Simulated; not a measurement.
# Li on Cu(110): change of the work function

Aim: the work function of Cu(110) at several coverages of Li (shortbridge site), and the dipole that each adsorbate carries.

Program: an electronic-structure code. Level of theory: plane-wave DFT, PBE, built-in PAW. Results are calculated unless marked as measured.

This is a report of a sequence of runs, with most program output left out.

### Step 1. The starting structure

The cell holds 5 atoms: 5 Cu. Cell: a = 3.610 Å, b = 2.553 Å, c = 23.105 Å, α = 90.0°, β = 90.0°, γ = 90.0°. Vacuum lies along c.

### Step 2. The clean slab

The bare slab comes first, as the zero from which every change is counted. The two lowest layers are held at bulk places and the upper ones relax. The dipole correction removes the false field that a one-sided slab makes across the periodic vacuum, so each face gets a flat vacuum level of its own.

The input, input.yaml:

```yaml
crystal:
  lattice:
    - [3.61, 0.0, 0.0]
    - [0.0, 2.5526554801, 0.0]
    - [0.0, 0.0, 23.1053109602]
  atoms:
    - { symbol: Cu, position: [0.0, 0.0, 0.3895208342] }
    - { symbol: Cu, position: [0.5, 0.5, 0.4447604171] }
    - { symbol: Cu, position: [0.0, 0.0, 0.5] }
    - { symbol: Cu, position: [0.5, 0.5, 0.5552395829] }
    - { symbol: Cu, position: [0.0, 0.0, 0.6104791658] }
kpoints:
  mp_grid: { grid: [8, 12, 1] }
hamiltonian:
  xc: pbe
scf:
  occupations: { method: fermi_dirac, width: 0.1 }
  convergence: { dr2_threshold: 1.0e-08 }
efield:
  axis: 3
  dipole_correction: true
  ramp_position: 0.97
  ramp_width: 0.06
relax:
  f_tol: 0.02
  max_steps: 60
  constraints: [{ sites: [0, 1] }]
output:
  write_potential: true
  write_density: true
  volumetric_format: npy
```

On the command line:

```
dft run input.yaml --threads 4 --pin off --max-ram 12288MiB --backend cpu --events-out ev --progress --plain --runs-dir out
```

The job ended after 39 s (4 threads of Arm Neoverse V1, shared host; peak memory 0.7 GiB).

The steps of the relaxation:

| step | energy less that of the first step (eV) | largest force component (eV/Å) |
| --- | --- | --- |
| 1 | 0.0000 | 0.4112 |
| 2 | -0.0117 | 0.2805 |
| 3 | -0.0210 | 0.0052 |

Forces are held to the 4 operations that the run works with; a distortion that breaks them can't arise in this run.

The atoms that moved most (Å):

```csv
atom,dx,dy,dz,length
Cu4,0.000,0.000,0.057,0.057
Cu5,0.000,0.000,-0.055,0.055
```

The relaxed structure:

```xyz
5
Lattice="3.6100 0.0000 0.0000 0.0000 2.5527 0.0000 0.0000 0.0000 23.1053" Properties=species:S:1:pos:R:3
Cu    0.0000    0.0000    9.0000
Cu    1.8050    1.2763   10.2763
Cu    0.0000    0.0000   11.5492
Cu    1.8050    1.2763   12.8863
Cu    0.0000    0.0000   14.0502
```

This step gave:

| Item | Value |
| --- | --- |
| energy at zero smearing | -33124.0337 eV |
| work function, upper face | 4.346 eV |
| work function, lower face | 4.300 eV |
| dipole along the normal | -0.002346 e·Å |
| step between the vacuum levels | 0.04607 eV |

Running mean over 1.276 Å of the planar mean; the ramp of the sawtooth is left out. Electron's electrostatic potential energy less the Fermi level against z:

z (Å), electron's electrostatic potential energy less the Fermi level (eV) and a bar from the least value:
```
      3.5       4.30 ##############################
      4.0       4.30 ##############################
      4.5       4.30 ##############################
      5.0       4.30 ##############################
      5.5       4.29 ##############################
      6.0       4.28 ##############################
      6.5       4.23 ##############################
      7.0       4.06 #############################
      7.5       3.46 ############################
      8.0       0.90 #######################
      8.5      -3.86 ############
      9.0      -7.51 #####
      9.5      -8.51 ##
     10.0      -8.72 ##
     10.5      -8.84 ##
     11.0      -8.87 ##
     11.5      -8.69 ##
     12.0      -8.33 ###
     12.5      -8.45 ###
     13.0      -9.33 #
     13.5      -9.64 
     14.0      -8.38 ###
     14.5      -4.43 ###########
     15.0       0.51 ######################
     15.5       3.37 ############################
     16.0       4.08 #############################
     16.5       4.27 ##############################
     17.0       4.32 ##############################
     17.5       4.34 ##############################
     18.0       4.34 ##############################
     18.5       4.35 ##############################
     19.0       4.35 ##############################
     19.5       4.35 ##############################
     20.0       4.35 ##############################
```

The relaxation took 3 steps and lowered the energy by 0.021 eV; the largest force on the free atoms ends at 0.0052 eV/Å.

The work function of the upper face is 4.35 eV.

### Step 3. The covered slab, k-mesh 4×6×1, coverage 0.25 ML

System of this step: Li/Cu(110). The cell holds 21 atoms: 20 Cu and 1 Li. Cell: a = 7.220 Å, b = 5.105 Å, c = 25.464 Å, α = 90.0°, β = 90.0°, γ = 90.0°. Vacuum lies along c.

The clean slab as it ended is repeated in the plane and the adsorbate is set on one face; the cell's size fixes the coverage, and the k-mesh shrinks with it to keep the sampling density about even. Adsorbate and upper layers relax, since the dipole depends on the height.

The input, input.yaml:

```yaml
crystal:
  lattice:
    - [7.22, 0.0, 0.0]
    - [0.0, 5.1053109602, 0.0]
    - [0.0, 0.0, 25.4635091535]
  atoms:
    - { symbol: Cu, position: [0.0, 0.0, 0.3534469639] }
    - { symbol: Cu, position: [0.25, 0.25, 0.40357076] }
    - { symbol: Cu, position: [0.0, 0.0, 0.4535601873] }
    - { symbol: Cu, position: [0.25, 0.25, 0.5060689866] }
    - { symbol: Cu, position: [0.0, 0.0, 0.5517792491] }
    - { symbol: Cu, position: [0.0, 0.5, 0.3534469639] }
    - { symbol: Cu, position: [0.25, 0.75, 0.40357076] }
    - { symbol: Cu, position: [0.0, 0.5, 0.4535601873] }
    - { symbol: Cu, position: [0.25, 0.75, 0.5060689866] }
    - { symbol: Cu, position: [0.0, 0.5, 0.5517792491] }
    - { symbol: Cu, position: [0.5, 0.0, 0.3534469639] }
    - { symbol: Cu, position: [0.75, 0.25, 0.40357076] }
    - { symbol: Cu, position: [0.5, 0.0, 0.4535601873] }
    - { symbol: Cu, position: [0.75, 0.25, 0.5060689866] }
    - { symbol: Cu, position: [0.5, 0.0, 0.5517792491] }
    - { symbol: Cu, position: [0.5, 0.5, 0.3534469639] }
    - { symbol: Cu, position: [0.75, 0.75, 0.40357076] }
    - { symbol: Cu, position: [0.5, 0.5, 0.4535601873] }
    - { symbol: Cu, position: [0.75, 0.75, 0.5060689866] }
    - { symbol: Cu, position: [0.5, 0.5, 0.5517792491] }
    - { symbol: Li, position: [0.0, 0.25, 0.6465530361] }
kpoints:
  mp_grid: { grid: [4, 6, 1] }
hamiltonian:
  xc: pbe
scf:
  occupations: { method: fermi_dirac, width: 0.1 }
  convergence: { dr2_threshold: 1.0e-08 }
efield:
  axis: 3
  dipole_correction: true
  ramp_position: 0.97
  ramp_width: 0.06
relax:
  f_tol: 0.02
  max_steps: 60
  constraints: [{ sites: [0, 1, 5, 6, 10, 11, 15, 16] }]
output:
  bader: true
  dos: { projected: true, e_range: [-8, 4] }
  write_potential: true
  write_density: true
  volumetric_format: npy
  elf: true
```

Elapsed: 12 min, on 4 threads; peak memory 5.4 GiB; 49 min of CPU time.

The steps of the relaxation:

```csv
step,energy less that of the first step (eV),largest force component (eV/Å)
1,0.0000,0.6592
2,-0.1093,0.3793
3,-0.1447,0.1509
4,-0.1513,0.0673
5,-0.1546,0.0056
```

Forces are held to the 4 operations that the run works with; a distortion that breaks them can't arise in this run.

The atoms that moved most (Å):

| atom | dx | dy | dz | length |
| --- | --- | --- | --- | --- |
| Li21 | 0.000 | 0.000 | -0.427 | 0.427 |
| Cu5 | 0.000 | -0.030 | -0.044 | 0.053 |
| Cu10 | 0.000 | 0.030 | -0.044 | 0.053 |
| Cu19 | -0.024 | 0.000 | -0.010 | 0.026 |
| Cu9 | 0.024 | 0.000 | -0.010 | 0.026 |
| Cu20 | 0.000 | -0.002 | 0.025 | 0.025 |
| Cu15 | 0.000 | 0.002 | 0.025 | 0.025 |
| Cu3 | 0.000 | 0.000 | -0.023 | 0.023 |

The relaxed structure:

```xyz
21
Lattice="7.2200 0.0000 0.0000 0.0000 5.1053 0.0000 0.0000 0.0000 25.4635" Properties=species:S:1:pos:R:3
Cu    0.0000    0.0000    9.0000
Cu    1.8050    1.2763   10.2763
Cu    0.0000   -0.0001   11.5263
Cu    1.8096    1.2763   12.9046
Cu    0.0000   -0.0302   14.0063
Cu    0.0000    2.5527    9.0000
Cu    1.8050    3.8290   10.2763
Cu    0.0000    2.5527   11.5263
Cu    1.8290    3.8290   12.8763
Cu    0.0000    2.5829   14.0063
Cu    3.6100    0.0000    9.0000
Cu    5.4150    1.2763   10.2763
Cu    3.6100    0.0043   11.5502
Cu    5.4104    1.2763   12.9046
Cu    3.6100    0.0022   14.0754
Cu    3.6100    2.5527    9.0000
Cu    5.4150    3.8290   10.2763
Cu    3.6100    2.5484   11.5502
Cu    5.3910    3.8290   12.8763
Cu    3.6100    2.5505   14.0754
Li    0.0000    1.2763   16.0365
```

This step gave:

```
energy at zero smearing        : -132700.8335 eV
work function, upper face      : 2.154 eV
work function, lower face      : 4.242 eV
dipole along the normal        : 0.4254 e·Å
step between the vacuum levels : -2.088 eV
```

Running mean over 1.276 Å of the planar mean; the ramp of the sawtooth is left out. Table of electron's electrostatic potential energy less the Fermi level by z:

```
z (Å)  electron's electrostatic potential energy less the Fermi level (eV)
    3                                                                 4.24
    4                                                                 4.24
    5                                                                 4.24
    6                                                                 4.22
    7                                                                 4.01
    8                                                                0.860
    9                                                                -7.52
   10                                                                -8.74
   11                                                                -8.97
   12                                                                -8.19
   13                                                                -9.44
   14                                                                -8.45
   15                                                                0.118
   16                                                                 1.71
   17                                                                 1.87
   18                                                                 2.10
   19                                                                 2.14
   20                                                                 2.15
   21                                                                 2.15
   22                                                                 2.15
```

The density of states has structure finer than the step of the table below, so its rows give means over 0.5 eV, whole bins alone (the curve runs from -8 to 1.98 eV). Peaks (eV: height): -3.16: 92.6, -2.80: 98.6, -2.62: 108, -2.23: 103, -2.14: 105, -1.59: 143, -1.47: 99.8.

Table of density of states by energy, zero at the Fermi level; means over each step:

energy (eV), density of states (states/eV a cell) and a bar:
```
     -7.5          2 
     -7.0          2 
     -6.5          3 
     -6.0          5 #
     -5.5          4 #
     -5.0          8 ##
     -4.5         22 ########
     -4.0         39 #############
     -3.5         46 ################
     -3.0         68 ########################
     -2.5         67 ########################
     -2.0         84 ##############################
     -1.5         70 #########################
     -1.0          8 ##
     -0.5          7 ##
      0.0          9 ###
      0.5          6 ##
      1.0          7 ##
      1.5         10 ###
```

Projected DOS per atom over height of the atomic layer and energy from the Fermi level. Layers: Cu4 Cu4 Cu4 Cu4 Cu4 Li from below.

Ten even steps from '_' (0.00 states/eV) to '@' (5.86 states/eV), each cell a mean:
```
__________..
__________..
____________
____________
____________
____________
____________
**------==__
@@**++**%%__
##==++++##__
**********__
==**==++++__
..==--==::__
..--==--..__
__..::....__
____________
____________
____________
____________
____________
____________
____________
```
Columns: height of the atomic layer (Å) from 9 to 16.0 (not evenly spaced); rows upwards: energy from the Fermi level (eV) from -7.96 to 1.95.

Valence density in the cb plane at fractional x = 0.000, with atoms of Cu and Li within 0.2 Å of it. It is the smooth field of the valence electrons, not physical close to the nuclei.

Ten steps, logarithmic in the rise over the least value, from '0' (0 e/Å³) to '9' (50 e/Å³), each cell a mean:
```
00015884101588410268841000000000000000000000
00002442001244200134420000000000000000000000
00000110000111000011100000000000000000000000
00000000000010000001100000000000000000000000
00001221000122100023210000000000000000000000
00014663101466310157630000000000000000000000
00026995111699511279941000000000000000000000
00015884101588410258731000000000000000000000
00002442001244200124310001000000000000000000
00000110000111000011100035200000000000000000
00000000000010000000000145300000000000000000
00001221000122100012210023100000000000000000
00014663101466310146520000000000000000000000
00026995111699511279841000000000000000000000
```
Columns run along c (16.0 Å, from fractional 0.28 to 0.91 of the cell), rows up along b (5.1 Å). Atoms in or near the plane, at fractional coordinates: Cu at (0.35, 0.00), Cu at (0.45, 0.00), Cu at (0.55, 0.99), Cu at (0.35, 0.50), Cu at (0.45, 0.50), Cu at (0.55, 0.51), Li at (0.63, 0.25).

ELF in the cb plane at fractional x = 0.000, with atoms of Cu and Li within 0.2 Å of it. It is the smooth field of the valence electrons, not physical close to the nuclei.

Ten even steps from '0' (0.00 × 1e-1) to '9' (9.95 × 1e-1), each cell a mean:
```
01112652111365211136521344432210000000000000
01111221121122112112211233332110000000000000
01122111222111122211222222221100000000000000
01222222222222222222222222221100000000000000
01111111221111112111112233322100000000000000
01112432121243212124321234432110000000000000
01113873111387311148622344332110000000000000
01112652111365211136422310000100000000000000
01111221121122112112223112100000000000000000
01122111222111122211233069810000000000000000
01222222222222222222233179920000000000000000
01111111221111112111123136500000000000000000
01112432121243212123322200000000000000000000
01113873111387311148622332111110000000000000
```
Columns run along c (16.0 Å, from fractional 0.28 to 0.91 of the cell), rows up along b (5.1 Å). Atoms in or near the plane, at fractional coordinates: Cu at (0.35, 0.00), Cu at (0.45, 0.00), Cu at (0.55, 0.99), Cu at (0.35, 0.50), Cu at (0.45, 0.50), Cu at (0.55, 0.51), Li at (0.63, 0.25).

Electrostatic potential energy in the cb plane at fractional x = 0.000, with atoms of Cu and Li within 0.2 Å of it. With pseudopotentials it is smooth inside the atoms' cores, unlike the true potential.

Ten even steps from '0' (-52 eV) to '9' (5 eV), each cell a mean:
```
99972003897200389610038999999999999999999999
99986347998634799853379999999999999999999999
99999889999988999988899999999999999999999999
99999999999999999998999999999999999999999999
99997668999766899975689999999999999999999999
99984115898311489730159999999999999999999999
99961002797100279610038999999999999999999999
99972003897200389620048999999999999999999999
99986347998634799864479876789999999999999999
99999889999988999998899743589999999999999999
99999999999999999999999742478999999999999999
99997668999766899986789865689999999999999999
99984115898311489731258988899999999999999999
99961002797100279610038999999999999999999999
```
Columns run along c (16.0 Å, from fractional 0.28 to 0.91 of the cell; values clipped at the 3rd and 97th percentile), rows up along b (5.1 Å). Atoms in or near the plane, at fractional coordinates: Cu at (0.35, 0.00), Cu at (0.45, 0.00), Cu at (0.55, 0.99), Cu at (0.35, 0.50), Cu at (0.45, 0.50), Cu at (0.55, 0.51), Li at (0.63, 0.25).

The relaxation took 5 steps and lowered the energy by 0.15 eV; the largest force on the free atoms ends at 0.0056 eV/Å.

By hand: a sheet of dipoles makes a step −p/(ε₀A) in the electron's potential. With e/ε₀ = 180.95 V·Å, p = 0.4254 e·Å and A = 36.86 Å², that is −180.95 × (0.4254) / 36.86 = -2.088 eV, and the two vacuum levels of the run differ by -2.088 eV.

The covered face has 2.15 eV, -2.19 eV against the clean one; the bare back face has moved by -0.06 eV, a measure of how thin the slab is.

### Step 4. The covered slab, k-mesh 4×6×1, coverage 0.5 ML

System of this step: Li/Cu(110). The cell holds 22 atoms: 20 Cu and 2 Li. Cell: a = 7.220 Å, b = 5.105 Å, c = 25.464 Å, α = 90.0°, β = 90.0°, γ = 90.0°. Vacuum lies along c.

Another coverage, to see how the dipoles act on each other as their distance changes.

Edit input.yaml of step 3 so:

```diff
@@ -27,2 +27,3 @@
     - { symbol: Li, position: [0.0, 0.25, 0.6465530361] }
+    - { symbol: Li, position: [0.5, 0.75, 0.6465530361] }
 kpoints:
@@ -49,2 +50 @@
   volumetric_format: npy
-  elf: true
```

Elapsed: 11 min, on 4 threads; peak memory 5.4 GiB.

The steps of the relaxation:

| step | energy less that of the first step (eV) | largest force component (eV/Å) |
| --- | --- | --- |
| 1 | 0.0000 | 0.4674 |
| 2 | -0.1425 | 0.2008 |
| 3 | -0.1622 | 0.1053 |
| 4 | -0.1675 | 0.0480 |
| 5 | -0.1688 | 0.0054 |

Forces are held to the 8 operations that the run works with; a distortion that breaks them can't arise in this run.

The atoms that moved most (Å):

```csv
atom,dx,dy,dz,length
Li21,0.000,0.000,-0.310,0.310
Li22,0.000,0.000,-0.310,0.310
Cu20,0.000,-0.024,0.006,0.025
Cu5,0.000,-0.024,0.006,0.025
Cu15,0.000,0.024,0.006,0.025
Cu10,0.000,0.024,0.006,0.025
Cu19,-0.017,0.000,0.006,0.018
Cu9,0.017,0.000,0.006,0.018
```

Final coordinates:

```xyz
22
Lattice="7.2200 0.0000 0.0000 0.0000 5.1053 0.0000 0.0000 0.0000 25.4635" Properties=species:S:1:pos:R:3
Cu    0.0000    0.0000    9.0000
Cu    1.8050    1.2763   10.2763
Cu    0.0000   -0.0047   11.5470
Cu    1.7876    1.2763   12.8920
Cu    0.0000   -0.0243   14.0565
Cu    0.0000    2.5527    9.0000
Cu    1.8050    3.8290   10.2763
Cu    0.0000    2.5574   11.5470
Cu    1.8224    3.8290   12.8920
Cu    0.0000    2.5770   14.0565
Cu    3.6100    0.0000    9.0000
Cu    5.4150    1.2763   10.2763
Cu    3.6100    0.0047   11.5470
Cu    5.4324    1.2763   12.8920
Cu    3.6100    0.0243   14.0565
Cu    3.6100    2.5527    9.0000
Cu    5.4150    3.8290   10.2763
Cu    3.6100    2.5479   11.5470
Cu    5.3976    3.8290   12.8920
Cu    3.6100    2.5284   14.0565
Li    0.0000    1.2763   16.1539
Li    3.6100    3.8290   16.1539
```

This step gave:

- energy at zero smearing: -132905.5221 eV
- work function, upper face: 2.510 eV
- work function, lower face: 4.327 eV
- dipole along the normal: 0.3701 e·Å
- step between the vacuum levels: -1.817 eV

The density of states has structure finer than the step of the table below, so its rows give means over 0.5 eV, whole bins alone (the curve runs from -8 to 1.98 eV). Peaks (eV: height): -2.80: 107, -2.65: 146, -2.11: 103, -1.86: 101, -1.77: 110, -1.68: 115, -1.62: 134.

Table of density of states by energy, zero at the Fermi level; means over each step:

energy (eV), density of states (states/eV a cell) and a bar:
```
     -7.5          2 
     -7.0          2 
     -6.5          3 
     -6.0          5 #
     -5.5          4 #
     -5.0          8 ##
     -4.5         22 #######
     -4.0         37 #############
     -3.5         48 #################
     -3.0         68 ########################
     -2.5         67 #######################
     -2.0         85 ##############################
     -1.5         67 ########################
     -1.0          9 ###
     -0.5          7 ##
      0.0          9 ###
      0.5          8 ##
      1.0          9 ###
      1.5          9 ###
```

Projected DOS per atom over height of the atomic layer and energy from the Fermi level. Layers: Cu4 Cu4 Cu4 Cu4 Cu4 Li2 from below.

Ten even steps from '_' (0.00 states/eV) to '@' (5.45 states/eV), each cell a mean:
```
____________
____________
__________..
__________..
____________
____________
____________
%%====----__
@@****##%%__
##++++++%%__
****##**%%__
==**==++++__
..==--==--__
..--==--..__
__..::....__
____________
____________
____________
____________
____________
____________
____________
```
Columns: height of the atomic layer (Å) from 9 to 16.2 (not evenly spaced); rows upwards: energy from the Fermi level (eV) from -7.96 to 1.95.

The relaxation took 5 steps and lowered the energy by 0.17 eV; the largest force on the free atoms ends at 0.0054 eV/Å.

The covered face has 2.51 eV, -1.84 eV against the clean one; the bare back face has moved by +0.03 eV, a measure of how thin the slab is.

(Continued in part 2 of 2.)

[Logs are printed without paths, hosts, clocks, repeated set-up lines and the standing remarks that a program may print on its own settings, such as how far it seeks lower states.]

[Hosts, paths, dates, database ids (printed as entryN), source tags and the programs' standing remarks are cut or masked in the printed files.]

[Maps of the electrostatic potential energy from the program leave out the sawtooth potential of an applied field or a dipole correction, so their vacuum need not be flat; planar profiles and work functions include it.]

[The density of states shown here was stored with 400 of the rows of the run's finer table, so its peaks can read low, often by over a quarter, or be missed, and its means over a window can be off by a tenth or more.]
